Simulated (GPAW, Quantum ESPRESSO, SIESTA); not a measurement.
## diamond Si: pressure against volume, fitted and tested on a withheld row

System: diamond Si, 2 Si in the cell, space group Fd-3m.

Method: Kohn-Sham DFT, PBE, GBRV 1.5 ultrasoft pseudopotentials, plane waves (Quantum ESPRESSO 7.5). Settings shared by all rows: setting pp gbrv-pbe-1.5, setting xc PBE, setting ecut 45, setting ecutrho 270, setting stress on, setting alpha 0.7, setting mix plain, setting width 0.01, setting sym 1, setting ε 1.00e-8, setting k (7, 7, 7), 7×7×7 k-mesh.

Each row is one run; the cell is scaled evenly and the fractional positions agree within 0.0002.

Results; the value marked ? is withheld (times on 2 MPI ranks of Arm Neoverse V2, shared host):

| volume (Å³/atom) | pressure (GPa) | time |
| --- | --- | --- |
| 18.822 | 8.72 | 2.3 s |
| 19.231 | 6.15 | 2.3 s |
| 19.64 | 3.84 | 2.1 s |
| 20.049 | 1.77 | 2.2 s |
| 20.458 | -0.10 | 2.2 s |
| 20.868 | -1.78 | 2.2 s |
| 21.277 | -3.29 | 2.2 s |
| 21.686 | -4.64 | 2.2 s |
| 22.095 | ? | 2.9 s |

Choose a law, fit it, and give the withheld pressure (volume = 22.095 Å³/atom).

**Law.** The bulk modulus is B = −dP/d ln V, and it changes with volume, so the pressure is fitted as a parabola in u = ln(V/20.458). In symbols, P = c0 + c1 u + c2 u², with pressure in GPa.

**Fit.** Least squares on 8 rows gives c0 = -0.1083, c1 = -89.0907 and c2 = 199.379.

| volume (Å³/atom) | u | computed | fit | computed − fit |
| --- | --- | --- | --- | --- |
| 18.822 | -0.083348 | 8.72 | 8.702 | 0.018 |
| 19.231 | -0.06185 | 6.15 | 6.165 | -0.015 |
| 19.64 | -0.040806 | 3.84 | 3.859 | -0.019 |
| 20.049 | -0.020195 | 1.77 | 1.772 | -0.002 |
| 20.458 | 0 | -0.10 | -0.108 | 0.008 |
| 20.868 | 0.019843 | -1.78 | -1.798 | 0.018 |
| 21.277 | 0.039253 | -3.29 | -3.298 | 0.008 |
| 21.686 | 0.058293 | -4.64 | -4.624 | -0.016 |

At V = 20.458, where u = 0, the slope gives B = −dP/d ln V = 89.1 GPa. The fit crosses zero pressure at u = -0.00121, V = 20.43 Å³/atom.

**Prediction.** At volume = 22.095 Å³/atom, u = 0.076977, so the law predicts -5.785 GPa. The computed value is -5.85 GPa, 0.065 below the prediction (1.1 % of it). The row lies beyond the fitted rows, so this is an extrapolation. The miss is 4.6 times the rms residual of the fit, 0.014.

[Hosts, paths, dates, database ids (printed as entryN), source tags and the programs' standing remarks are cut or masked in the printed files.]
